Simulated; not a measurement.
# S on Ag(111): change of the work function, part 2 of 5

Aim: the work function of Ag(111) at several coverages of S (fcc site), and the dipole that each adsorbate carries.

Plane-wave DFT, PBE, built-in PAW.

So far, work function, upper face (eV): step 2 (the clean slab) 4.47.

### 3. Adsorbate added, k-mesh 6×6×1, coverage 0.25 ML

System of this step: Ag16S (S/Ag(111)). The cell holds 17 atoms: 16 Ag and 1 S. Its edges and angles: a = 5.784 Å, b = 5.784 Å, c = 27.187 Å, α = 90.0°, β = 90.0°, γ = 60.0°. Vacuum lies along c.

The clean slab as it ended is repeated in the plane and the adsorbate is set on one face; the cell's size fixes the coverage, and the k-mesh shrinks with it to keep the sampling density about even. Adsorbate and upper layers relax, since the dipole depends on the height.

Input file input.yaml:

```yaml
crystal:
  lattice:
    - [5.7841334702, 1.0e-10, 0.0]
    - [2.892066735, 5.0092065241, 0.0]
    - [0.0, 0.0, 27.1867308426]
  atoms:
    - { symbol: Ag, position: [0.0, 0.0, 0.3310438483] }
    - { symbol: Ag, position: [0.1666666667, 0.1666666667, 0.4179010219] }
    - { symbol: Ag, position: [0.3333333333, 0.3333333333, 0.5057630161] }
    - { symbol: Ag, position: [0.0, 0.0, 0.5944532751] }
    - { symbol: Ag, position: [0.0, 0.5, 0.3310438483] }
    - { symbol: Ag, position: [0.1666666667, 0.6666666667, 0.4179010219] }
    - { symbol: Ag, position: [0.3333333333, 0.8333333333, 0.5057630161] }
    - { symbol: Ag, position: [0.0, 0.5, 0.5944532751] }
    - { symbol: Ag, position: [0.5, 0.0, 0.3310438483] }
    - { symbol: Ag, position: [0.6666666667, 0.1666666667, 0.4179010219] }
    - { symbol: Ag, position: [0.8333333333, 0.3333333333, 0.5057630161] }
    - { symbol: Ag, position: [0.5, 0.0, 0.5944532751] }
    - { symbol: Ag, position: [0.5, 0.5, 0.3310438483] }
    - { symbol: Ag, position: [0.6666666667, 0.6666666667, 0.4179010219] }
    - { symbol: Ag, position: [0.8333333333, 0.8333333333, 0.5057630161] }
    - { symbol: Ag, position: [0.5, 0.5, 0.5944532751] }
    - { symbol: S, position: [0.1666666667, 0.1666666667, 0.6689561517] }
kpoints:
  mp_grid: { grid: [6, 6, 1] }
hamiltonian:
  xc: pbe
scf:
  occupations: { method: fermi_dirac, width: 0.1 }
  convergence: { dr2_threshold: 1.0e-08 }
efield:
  axis: 3
  dipole_correction: true
  ramp_position: 0.97
  ramp_width: 0.06
relax:
  f_tol: 0.02
  max_steps: 60
  constraints: [{ sites: [0, 1, 4, 5, 8, 9, 12, 13] }]
output:
  bader: true
  dos: { projected: true, e_range: [-8, 4] }
  write_potential: true
  write_density: true
  volumetric_format: npy
  elf: true
```

Command:

```sh
> dft run input.yaml --threads 4 --pin off --max-ram 12288MiB --backend cpu --events-out ev --progress --plain --runs-dir out
```

Numbers of over 12 decimals in the logs are rounded to 6 here.

The log of the run:

```text
[...]
Crystal: 17 atoms, lattice volume = 787.706 Å³
Basis set: ecut = 420 eV, 15475 PW (Γ), exchange–correlation on 80×80×384 points (8 copies of the dense FFT grid, shifted against one another)
Bands: 186, of which v1, the nominal top of the filled ones, is band 155 counted from 1 (154 counted from 0)
Symmetry: 6 space group operations
[...]
k-points: 7 of 36 (time reversal used)
[...]
SCF iter   1: F=—  HF=-122348.396464 eV  |F-HF|=—  |Δ(HF+E_count)|=         —  Δρ=2.05e-3  dr2=3.67e-1  ethr=1.77e-3  p=-0.247 e·Å  D=-5.66e-2 V/Å  ΔV_dip=1.54 eV  dr2_dipole=1.39e-1  V_vac-E_F(+/−)=5.88/4.34 eV  ⟨swp⟩=6.7  Hψ=5116  notcnv=0  defer=117
[...]
SCF iter   9: F=-122348.407806 eV  HF=-122348.407806 eV  |F-HF|=1.51e-8  |Δ(HF+E_count)|=   2.26e-8  Δρ=4.63e-7  dr2=1.86e-9  ethr=3.23e-12  p=-0.239 e·Å  D=-5.48e-2 V/Å  ΔV_dip=1.49 eV  dr2_dipole=5.21e-11  V_vac-E_F(+/−)=5.96/4.47 eV  ⟨swp⟩=17.1  Hψ=9926  notcnv=0
SCF 1 converged in 9 iterations: F = -122348.407806 eV  dr2 = 1.86e-9
[...]
relax step   1: F+E_penalty+E_count = -122348.40780567 eV  Δ(F+E_penalty+E_count) = +0.000e0 eV  max|allowed force component| = 1.724e0 eV/Å  Δτ_max = 0.0000 Å  (9 SCF iters, accepted)
[...]
SCF iter   9: F=-122348.676687 eV  HF=-122348.676687 eV  |F-HF|=7.64e-9  |Δ(HF+E_count)|=   1.40e-8  Δρ=4.11e-7  dr2=1.69e-9  ethr=3.23e-12  p=-0.189 e·Å  D=-4.35e-2 V/Å  ΔV_dip=1.18 eV  dr2_dipole=3.49e-11  V_vac-E_F(+/−)=5.66/4.47 eV  ⟨swp⟩=9.0  Hψ=7925  notcnv=0
SCF 2 converged in 9 iterations: F = -122348.676687 eV  dr2 = 1.69e-9
relax step   2: F+E_penalty+E_count = -122348.67668711 eV  Δ(F+E_penalty+E_count) = -2.689e-1 eV  max|allowed force component| = 4.534e-1 eV/Å  Δτ_max = 0.1948 Å  (9 SCF iters, accepted)
SCF iter   1: F=—  HF=-122348.699145 eV  |F-HF|=—  |Δ(HF+E_count)|=         —  Δρ=1.28e-3  dr2=2.48e-2  ethr=2.07e-4  p=-0.189 e·Å  D=-4.35e-2 V/Å  ΔV_dip=1.18 eV  dr2_dipole=7.83e-3  V_vac-E_F(+/−)=5.65/4.47 eV  ⟨swp⟩=3.6  Hψ=2407  notcnv=0  defer=128
[...]
SCF iter   8: F=-122348.695395 eV  HF=-122348.695395 eV  |F-HF|=1.29e-8  |Δ(HF+E_count)|=   9.31e-8  Δρ=6.71e-7  dr2=3.96e-9  ethr=3.23e-12  p=-0.178 e·Å  D=-4.09e-2 V/Å  ΔV_dip=1.11 eV  dr2_dipole=1.70e-10  V_vac-E_F(+/−)=5.59/4.47 eV  ⟨swp⟩=14.9  Hψ=8974  notcnv=0
SCF 3 converged in 8 iterations: F = -122348.695395 eV  dr2 = 3.96e-9
relax step   3: F+E_penalty+E_count = -122348.69539491 eV  Δ(F+E_penalty+E_count) = -1.871e-2 eV  max|allowed force component| = 1.580e-2 eV/Å  Δτ_max = 0.0839 Å  (8 SCF iters, accepted)
SCF iter   1: F=—  HF=-122348.696183 eV  |F-HF|=—  |Δ(HF+E_count)|=         —  Δρ=6.11e-4  dr2=2.53e-3  ethr=1.41e-5  p=-0.178 e·Å  D=-4.09e-2 V/Å  ΔV_dip=1.11 eV  dr2_dipole=7.41e-6  V_vac-E_F(+/−)=5.59/4.47 eV  ⟨swp⟩=3.0  Hψ=2386  notcnv=0  defer=128
[...]
SCF iter   7: F=-122348.696019 eV  HF=-122348.696019 eV  |F-HF|=3.24e-8  |Δ(HF+E_count)|=   4.65e-8  Δρ=8.13e-7  dr2=6.33e-9  ethr=3.23e-12  p=-0.179 e·Å  D=-4.11e-2 V/Å  ΔV_dip=1.12 eV  dr2_dipole=2.53e-11  V_vac-E_F(+/−)=5.59/4.47 eV  ⟨swp⟩=13.0  Hψ=9208  notcnv=0
SCF 4 converged in 7 iterations: F = -122348.696019 eV  dr2 = 6.33e-9
relax step   4: F+E_penalty+E_count = -122348.69601906 eV  Δ(F+E_penalty+E_count) = -6.241e-4 eV  max|allowed force component| = 9.122e-3 eV/Å  Δτ_max = 0.0221 Å  (7 SCF iters, accepted)
NSCF: frozen V_eff on 7 k-points
[...]
WARN: The output density's exchange-correlation potential varies sharply where the density is thin. Do not read a vacuum level from v_tot or v_xc, or from such a field of the output density. On a cell that repeats whose density bears no net charge and no dipole along the vacuum's axis use v_es (v_loc + v_h of the components); under efield.dipole_correction with no amplitude use v_es + v_field, which holds any externa [...]
SCF converged after 7 iterations
Free energy (F): -122348.696019 eV
[...]
Internal energy: -122348.515903 eV  (E = F + TS)
E sigma→0 (E₀):  -122348.605961 eV
Entropy (-TS):   -0.180116 eV (-10.595 meV/atom)
Fermi energy:    2.993691 eV
Dipole field:    D = -0.041081 V/Å  (p = -0.178831 e·Å, saw-weighted, corrected)
Work function:   Φ+ = 5.5915 eV   Φ− = 4.4746 eV
[...]
--- Forces (eV/Å), atoms counted from 1 ---
  atom   1  Ag    -0.03266061    -0.01885661    -0.15162484
  atom   2  Ag     0.00000000    -0.00000000     0.17496591
  atom   3  Ag    -0.00332665    -0.00192064    -0.00360119
  atom   4  Ag     0.00190634     0.00110062    -0.00874637
  atom   5  Ag    -0.00000000     0.03771322    -0.15162484
  atom   6  Ag    -0.06065307     0.03501806     0.13869047
  atom   7  Ag    -0.00000000     0.00384128    -0.00360119
  atom   8  Ag     0.00000000    -0.00220125    -0.00874637
  atom   9  Ag     0.03266061    -0.01885661    -0.15162484
  atom  10  Ag     0.00000000    -0.07003613     0.13869047
  atom  11  Ag     0.00332665    -0.00192064    -0.00360119
  atom  12  Ag    -0.00190634     0.00110062    -0.00874637
  atom  13  Ag    -0.00000000     0.00000000    -0.10516846
  atom  14  Ag     0.06065307     0.03501806     0.13869047
  atom  15  Ag    -0.00000000     0.00000000    -0.00007954
  atom  16  Ag    -0.00000000     0.00000000    -0.00299570
  atom  17  S      0.00000000     0.00000000     0.00912187
  max |Σ_I F_I| component: 1.74e-6 eV/Å
--- Band table (eV; the first three rows and the last of 7) ---
  k-point 0: bands = [... 151 lower, 2.4091, 3.2281, 3.2300, 3.2300, 3.6193, 3.9710, 3.9710, 4.1080, ... 27 higher]
  k-point 1: bands = [... 151 lower, 1.9042, 2.5780, 2.8608, 2.9972, 3.0919, 3.7018, 3.7334, 4.1532, ... 27 higher]
  k-point 2: bands = [... 151 lower, 1.7501, 2.1021, 2.7555, 2.8054, 3.1598, 3.4602, 3.6809, 4.0616, ... 27 higher]
  k-point 6: bands = [... 151 lower, 1.2320, 1.5107, 1.7487, 2.6746, 2.8939, 3.5108, 4.7302, 4.8296, ... 27 higher]
--- Relaxed structure (4 steps of the walk, 4 accepted, 0 SCFs on fresh bases) ---
  F+E_penalty+E_count = -122348.69601906 eV   max|allowed force component| = 9.122e-3 eV/Å
  atoms:
    - { symbol: Ag, position: [-1.7959490104491815e-17, -1.7959490104491818e-17, 0.331044] }
    - { symbol: Ag, position: [0.166667, 0.166667, 0.4179010219] }
    - { symbol: Ag, position: [0.333143, 0.333143, 0.505787] }
    - { symbol: Ag, position: [-0.00474305, -0.00474305, 0.596064] }
    - { symbol: Ag, position: [0.0, 0.5, 0.331044] }
    - { symbol: Ag, position: [0.166667, 0.666667, 0.4179010219] }
    - { symbol: Ag, position: [0.333143, 0.833714, 0.505787] }
    - { symbol: Ag, position: [-0.00474305, 0.509486, 0.596064] }
    - { symbol: Ag, position: [0.5, -1.7959490104895715e-17, 0.331044] }
    - { symbol: Ag, position: [0.666667, 0.166667, 0.4179010219] }
    - { symbol: Ag, position: [0.833714, 0.333143, 0.505787] }
    - { symbol: Ag, position: [0.509486, -0.00474305, 0.596064] }
    - { symbol: Ag, position: [0.500000, 0.500000, 0.331044] }
    - { symbol: Ag, position: [0.666667, 0.666667, 0.4179010219] }
    - { symbol: Ag, position: [0.833333, 0.833333, 0.508675] }
    - { symbol: Ag, position: [0.500000, 0.500000, 0.592524] }
    - { symbol: S, position: [0.166667, 0.166667, 0.659478] }
--- Bader charges: 17 sites ---
  site symbol  charge [e]  shift [e]
     0     Ag     -0.0215     0.0000
     1     Ag      0.0298     0.0000
     2     Ag      0.0091     0.0000
     3     Ag      0.1160     0.0016
     4     Ag     -0.0215     0.0000
     5     Ag      0.0160     0.0000
     6     Ag      0.0091     0.0000
     7     Ag      0.1160     0.0016
     8     Ag     -0.0215     0.0000
     9     Ag      0.0159     0.0000
    10     Ag      0.0091     0.0000
    11     Ag      0.1160     0.0016
    12     Ag     -0.0124     0.0000
    13     Ag      0.0159     0.0000
    14     Ag     -0.0084     0.0000
    15     Ag      0.1113     0.0000
    16      S     -0.4789     0.0047
  estimated error of the sums over rays = 2.9e-4 e
```

Elapsed: 67 s, on 4 threads of Intel Xeon 6975P-C (Granite Rapids), shared host; peak memory 3.4 GiB; 4.4 min of CPU time.

The steps of the relaxation:

| step | energy less that of the first step (eV) | largest force component (eV/Å) |
| --- | --- | --- |
| 1 | 0.0000 | 1.7240 |
| 2 | -0.2689 | 0.4534 |
| 3 | -0.2876 | 0.0158 |
| 4 | -0.2882 | 0.0091 |

Forces are held to the 6 operations that the run works with; a distortion that breaks them can't arise in this run.

The atoms that moved most (Å):

| atom | dx | dy | dz | length |
| --- | --- | --- | --- | --- |
| S17 | 0.000 | 0.000 | -0.258 | 0.258 |
| Ag15 | 0.000 | 0.000 | 0.079 | 0.079 |
| Ag8 | 0.000 | 0.048 | 0.044 | 0.065 |
| Ag4 | -0.041 | -0.024 | 0.044 | 0.065 |
| Ag12 | 0.041 | -0.024 | 0.044 | 0.065 |
| Ag16 | 0.000 | 0.000 | -0.052 | 0.052 |

The relaxed structure:

```cif
data_structure
_symmetry_space_group_name_H-M 'P 1'
_symmetry_Int_Tables_number 1
_cell_length_a 5.7841
_cell_length_b 5.7841
_cell_length_c 27.1867
_cell_angle_alpha 90.000
_cell_angle_beta 90.000
_cell_angle_gamma 60.000
_cell_volume 787.71
loop_
_atom_site_label
_atom_site_type_symbol
_atom_site_fract_x
_atom_site_fract_y
_atom_site_fract_z
_atom_site_occupancy
Ag1 Ag 0.00000 0.00000 0.33104 1
Ag2 Ag 0.16667 0.16667 0.41790 1
Ag3 Ag 0.33314 0.33314 0.50579 1
Ag4 Ag 0.99526 0.99526 0.59606 1
Ag5 Ag 0.00000 0.50000 0.33104 1
Ag6 Ag 0.16667 0.66667 0.41790 1
Ag7 Ag 0.33314 0.83371 0.50579 1
Ag8 Ag 0.99526 0.50949 0.59606 1
Ag9 Ag 0.50000 0.00000 0.33104 1
Ag10 Ag 0.66667 0.16667 0.41790 1
Ag11 Ag 0.83371 0.33314 0.50579 1
Ag12 Ag 0.50949 0.99526 0.59606 1
Ag13 Ag 0.50000 0.50000 0.33104 1
Ag14 Ag 0.66667 0.66667 0.41790 1
Ag15 Ag 0.83333 0.83333 0.50867 1
Ag16 Ag 0.50000 0.50000 0.59252 1
S17 S 0.16667 0.16667 0.65948 1
```

This step gave:

```
energy at zero smearing        : -122348.6060 eV
work function, upper face      : 5.591 eV
work function, lower face      : 4.475 eV
dipole along the normal        : -0.1788 e·Å
step between the vacuum levels : 1.117 eV
```

Running mean over 2.361 Å of the planar mean; the ramp of the sawtooth is left out. Electron's electrostatic potential energy less the Fermi level against z:

| z (Å) | electron's electrostatic potential energy less the Fermi level (eV) |
| --- | --- |
| 3.5 | 4.47 |
| 4.0 | 4.47 |
| 4.5 | 4.47 |
| 5.0 | 4.47 |
| 5.5 | 4.45 |
| 6.0 | 4.40 |
| 6.5 | 4.22 |
| 7.0 | 3.51 |
| 7.5 | 1.25 |
| 8.0 | -2.19 |
| 8.5 | -4.89 |
| 9.0 | -5.78 |
| 9.5 | -5.94 |
| 10.0 | -5.98 |
| 10.5 | -6.01 |
| 11.0 | -6.04 |
| 11.5 | -6.00 |
| 12.0 | -5.82 |
| 12.5 | -5.68 |
| 13.0 | -5.74 |
| 13.5 | -5.90 |
| 14.0 | -5.91 |
| 14.5 | -5.73 |
| 15.0 | -5.64 |
| 15.5 | -5.76 |
| 16.0 | -5.96 |
| 16.5 | -5.95 |
| 17.0 | -4.52 |
| 17.5 | -1.44 |
| 18.0 | 1.54 |
| 18.5 | 3.06 |
| 19.0 | 4.10 |
| 19.5 | 4.99 |
| 20.0 | 5.45 |
| 20.5 | 5.56 |
| 21.0 | 5.59 |
| 21.5 | 5.59 |
| 22.0 | 5.59 |
| 22.5 | 5.59 |
| 23.0 | 5.59 |
| 23.5 | 5.59 |
| 24.0 | 5.59 |

The density of states has structure finer than the step of the table below, so its rows give means over 0.5 eV, whole bins alone (the curve runs from -8 to 1.98 eV). Peaks (eV: height): -5.62: 68.2, -4.81: 95.3, -4.66: 69.3, -4.60: 72.1, -3.88: 74.9, -3.25: 68.3, -3.04: 98.0.

Density of states against energy, zero at the Fermi level; means over each step:

energy (eV), density of states (states/eV a cell) and a bar:
```
     -7.5        0.0 
     -7.0        1.1 #
     -6.5        1.9 #
     -6.0       27.3 ###############
     -5.5       45.4 ########################
     -5.0       36.4 ###################
     -4.5       56.3 ##############################
     -4.0       50.2 ###########################
     -3.5       52.1 ############################
     -3.0       46.6 #########################
     -2.5        5.0 ###
     -2.0        5.1 ###
     -1.5        8.1 ####
     -1.0        4.2 ##
     -0.5        5.7 ###
      0.0        5.4 ###
      0.5        3.7 ##
      1.0        5.0 ###
      1.5        5.5 ###
```

Projected DOS per atom over height of the atomic layer and energy from the Fermi level. Layers: Ag4 Ag4 Ag4 Ag4 S from below.

Ten even steps from '_' (0.00 states/eV) to '@' (4.04 states/eV), each cell a mean:
```
__________
__________
________..
__________
________..
________::
________::
______..**
________::
________..
======::__
@@%%%%%%..
@@**##%%..
@@****%%..
%%@@%%%%..
++++**##..
**%%##**..
::****--..
__________
__________
__________
__________
```
Columns: height of the atomic layer (Å) from 9 to 17.9 (not evenly spaced); rows upwards: energy from the Fermi level (eV) from -7.96 to 1.95.

Electrostatic potential energy in the ca plane at fractional y = 0.167, with atoms of Ag and S within 0.2 Å of it. With pseudopotentials it is smooth inside the atoms' cores, unlike the true potential.

Ten even steps from '0' (-31 eV) to '9' (8 eV), each cell a mean:
```
45889888898744578875468899999999999999999999
45889888898744578864468999999999999999999999
67888544688876789886678999999999999999999999
88885100378888899988889999999999999999999999
99983000158999999999899999999999999999999999
89984000168988999998889999999999999999999999
78887312578887889987789999999999999999999999
56888767888755688875568999999999999999999999
45889888898743578864468999999999999999999999
56888767888755688876578878899999999999999999
78887312578877889988887422589999999999999999
89984000168988899998885000179999999999999999
99983000158999999999884010079999999999999999
88885100378888899988886100389999999999999999
67888544688876789887778755799999999999999999
```
Columns run along c (16.0 Å, from fractional 0.33 to 0.92 of the cell; values clipped at the 3rd and 97th percentile), rows up along a (5.8 Å). Atoms in or near the plane, at fractional coordinates: Ag at (0.42, 0.17), Ag at (0.42, 0.67), S at (0.66, 0.17).

Valence density in the ca plane at fractional y = 0.167, with atoms of Ag and S within 0.2 Å of it. It is the smooth field of the valence electrons, not physical close to the nuclei.

Values in e/Å³, 8 rows by 16 columns, each cell a mean:
```
 1  0  0  0  1  1  0  1  0  0  0  0  0  0  0  0
 0  1  3  0  0  0  0  0  0  0  0  0  0  0  0  0
 0  2 14  1  0  0  0  0  0  0  0  0  0  0  0  0
 0  1  4  0  0  0  0  0  0  0  0  0  0  0  0  0
 1  0  0  0  1  1  0  1  0  0  0  0  0  0  0  0
 0  1  3  0  0  0  0  0  1  1  0  0  0  0  0  0
 0  2 14  1  0  0  0  0  1  1  0  0  0  0  0  0
 0  1  4  0  0  0  0  0  1  1  0  0  0  0  0  0
```
Columns run along c (16.0 Å, from fractional 0.33 to 0.92 of the cell), rows up along a (5.8 Å). Atoms in or near the plane, at fractional coordinates: Ag at (0.42, 0.17), Ag at (0.42, 0.67), S at (0.66, 0.17).

ELF in the ca plane at fractional y = 0.167, with atoms of Ag and S within 0.2 Å of it. It is the smooth field of the valence electrons, not physical close to the nuclei.

Values, 8 rows by 16 columns, each cell a mean:
```
0.29 0.16 0.17 0.17 0.30 0.24 0.20 0.30 0.30 0.51 0.23 0.02 0.00 0.00 0.00 0.00
0.20 0.21 0.41 0.20 0.21 0.18 0.17 0.22 0.13 0.08 0.03 0.00 0.00 0.00 0.00 0.00
0.19 0.31 0.72 0.29 0.18 0.16 0.17 0.17 0.10 0.01 0.00 0.00 0.00 0.00 0.00 0.00
0.20 0.22 0.44 0.21 0.20 0.18 0.17 0.22 0.13 0.07 0.02 0.00 0.00 0.00 0.00 0.00
0.28 0.16 0.17 0.17 0.30 0.23 0.20 0.30 0.28 0.48 0.21 0.02 0.00 0.00 0.00 0.00
0.20 0.21 0.41 0.21 0.21 0.18 0.15 0.21 0.66 0.83 0.54 0.07 0.00 0.00 0.00 0.00
0.20 0.31 0.72 0.29 0.20 0.16 0.12 0.28 0.49 0.60 0.67 0.10 0.00 0.00 0.00 0.00
0.20 0.22 0.44 0.21 0.20 0.18 0.15 0.22 0.67 0.83 0.56 0.07 0.00 0.00 0.00 0.00
```
Columns run along c (16.0 Å, from fractional 0.33 to 0.92 of the cell), rows up along a (5.8 Å). Atoms in or near the plane, at fractional coordinates: Ag at (0.42, 0.17), Ag at (0.42, 0.67), S at (0.66, 0.17).

The relaxation took 4 steps and lowered the energy by 0.29 eV; the largest force on the free atoms ends at 0.0091 eV/Å.

By hand: a sheet of dipoles makes a step −p/(ε₀A) in the electron's potential. With e/ε₀ = 180.95 V·Å, p = -0.1788 e·Å and A = 28.97 Å², that is −180.95 × (-0.1788) / 28.97 = +1.117 eV, and the two vacuum levels of the run differ by +1.117 eV.

The covered face has 5.59 eV, +1.12 eV against the clean one; the bare back face has moved by +0.03 eV, a measure of how thin the slab is.

(Part 2 of 5 ends here.)

[Logs are printed without paths, hosts, clocks, repeated set-up lines and the standing remarks that a program may print on its own settings, such as how far it seeks lower states.]

[Hosts, paths, dates, database ids (printed as entryN), source tags and the programs' standing remarks are cut or masked in the printed files.]

[Maps of the electrostatic potential energy from the program leave out the sawtooth potential of an applied field or a dipole correction, so their vacuum need not be flat; planar profiles and work functions include it.]

[The density of states shown here was stored with 400 of the rows of the run's finer table, so its peaks can read low, often by over a quarter, or be missed, and its means over a window can be off by a tenth or more.]
